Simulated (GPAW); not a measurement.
# Pb chain with one bond drawn out by 0.2 Å: current against bias, fitted and tested on a withheld row

System: Pb chain with one bond drawn out by 0.2 Å, 10 Pb in the cell. Cell as run: a = 9.000, b = 9.000, c = 29.200 Å, angles 90.0, 90.0, 90.0°, 10 atoms. From the study “A Pb chain with one bond drawn out: a series of junctions”.

Method: GPAW LCAO, PAW setups; Landauer transmission from Green's functions with principal layers (ASE), zero bias; GPAW LCAO, PAW setups; Landauer transmission from Green's functions with principal layers (ASE), zero bias (GPAW 26.7.0). Settings shared by all rows: stretch 0.2 Å, DZP basis, PBE, grid spacing 0.2 Å, smearing width 0.1 eV, energies (-3, 3, 0.075) eV, broadening 0.0001 eV, 13 k-points along the leads, period 8.7 Å, temperature 200 K. The geometry was built from estimated bond lengths and not relaxed, so the numbers describe this model structure. Spin-orbit coupling is left out, which matters for the heavy atoms here. The currents use the zero-bias T(E) throughout, which holds only while the bias is small against the distance to the nearest feature. Atomic orbitals end short of the vacuum, so tunnelling across a wide gap comes out too low.

Current through one cell, from the zero-bias transmission, 0.2. The runs together.

Results; the value marked ? is withheld:

```csv
bias (V),current (μA)
0.1,22.8
0.2,45.5
0.5,?
1,225.8
1.5,317.4
2,392.1
```

Q: What current should the row at bias = 0.5 V hold? Fit a suitable law to the other rows.

**Law.** With a transmission fixed at zero bias and a window split evenly, the current is odd in the bias: the first term is the conductance and the next ones follow the change of the transmission across the window. In symbols, I = c1 V + c3 V³ + c5 V⁵, with current in μA.

**Fit.** Least squares on 5 rows gives c1 = 236.132, c3 = -11.703 and c5 = 0.41798.

```csv
bias (V),computed,fit,computed − fit
0.1,22.8,23.60,-0.80
0.2,45.5,47.13,-1.63
1,225.8,224.85,0.95
1.5,317.4,317.87,-0.47
2,392.1,392.02,0.08
```

In this fit the linear term is a conductance of 3.05 G₀ (G₀ = 77.48 μS).

**Prediction.** At bias = 0.5 V the law predicts 116.62 μA. The computed value is 113.7 μA, 2.92 below the prediction (2.5 % of it). The row lies between fitted rows, so this is an interpolation. The miss is 3.1 times the rms residual of the fit, 0.94.

Cost of the run (GPAW, transmission, PBE, LCAO, Pb, 10 atoms, k-mesh 1×1×3, basis dzp, transverse mesh 1×1): 67 s of wall time on 1 thread of Arm Neoverse N1, shared host.

[Logs are printed without paths, hosts, clocks, repeated set-up lines and the standing remarks that a program may print on its own settings, such as how far it seeks lower states.]

[Hosts, paths, dates, database ids (printed as entryN), source tags and the programs' standing remarks are cut or masked in the printed files.]
